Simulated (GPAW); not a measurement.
# Ta(110): dipole along the normal against field, fitted and tested on a withheld row

System: Ta(110), 7 Ta in the cell. Cell as run: a = 2.867, b = 2.867, c = 30.043 Å, angles 90.0, 90.0, 70.5°, 7 atoms. From the study “Screening of a field by a 7-layer slab of Ta(110)”.

Method: GPAW, PAW setups; slab in vacuum, relaxation; induced dipole against applied field (GPAW 26.7.0). Settings shared by all rows: cutoff 400 eV. The two faces differ by 0.050 eV, the step that the slab's dipole makes (e p/(ε0 A) gives 0.047 eV), so the dipole layer is needed. The lowest atoms were held at bulk positions, which alone makes the faces unlike. The in-plane lattice was kept as typed, which isn't the functional's own and leaves some strain; spin-orbit coupling and temperature are left out.

Computed values, one withheld:

```csv
field (V/Å),dipole along the normal (e·Å)
-0.2,-0.1544
-0.1,-0.0762
-0.05,-0.0370
0,0.0020
0.05,0.0413
0.1,0.0804
0.2,0.1587
0.3,?
```

What dipole along the normal should the row at field = 0.3 V/Å hold? Fit a suitable law to the other rows.

**Law.** In a weak field the induced dipole is proportional to the field, so the points should lie on a straight line whose intercept is the permanent dipole. In symbols, p = c0 + c1 F, with dipole along the normal in e·Å.

**Fit.** Least squares on 7 rows: the means are -3.9651e-18 for F and 0.00211429 for the value; the sums about the means are Sxx = 0.105 and Sxy = 0.082195. So c1 = Sxy/Sxx = 0.78281 and c0 = 0.00211429 − c1 × (-3.9651e-18) = 0.0021143.

```csv
field (V/Å),computed,fit,computed − fit
-0.2,-0.1544,-0.15445,0.00005
-0.1,-0.0762,-0.07617,-0.00003
-0.05,-0.0370,-0.03703,0.00003
0,0.0020,0.00211,-0.00011
0.05,0.0413,0.04125,0.00005
0.1,0.0804,0.08040,0.00000
0.2,0.1587,0.15868,0.00002
```

The slope, 0.783 e Å²/V, is the response of the cell; times 14.40 eV Å it is a polarisability volume α of 11.3 Å³. Over the cell's area of 7.747 Å², 4πα/A = 18.3 Å, which in a slab model is d (1 − 1/ε).

**Prediction.** At field = 0.3 V/Å the law predicts 0.23696 e·Å. The computed value is 0.2371 e·Å, 0.00014 above the prediction (0.1 % of it). The row lies beyond the fitted rows, so this is an extrapolation. The miss is 2.7 times the rms residual of the fit, 0.00005.

Wall times in the study that this comes from, which may hold more runs than are used here (GPAW, whole script, PBE, Ta, 7 atoms, k-mesh 12×12, cutoff 400 eV): 8 runs, 5.4 to 8.2 min each, on 1 thread of Intel Xeon 6975P-C (Granite Rapids), shared host.

[Logs are printed without paths, hosts, clocks, repeated set-up lines and the standing remarks that a program may print on its own settings, such as how far it seeks lower states.]

[Hosts, paths, dates, database ids (printed as entryN), source tags and the programs' standing remarks are cut or masked in the printed files.]
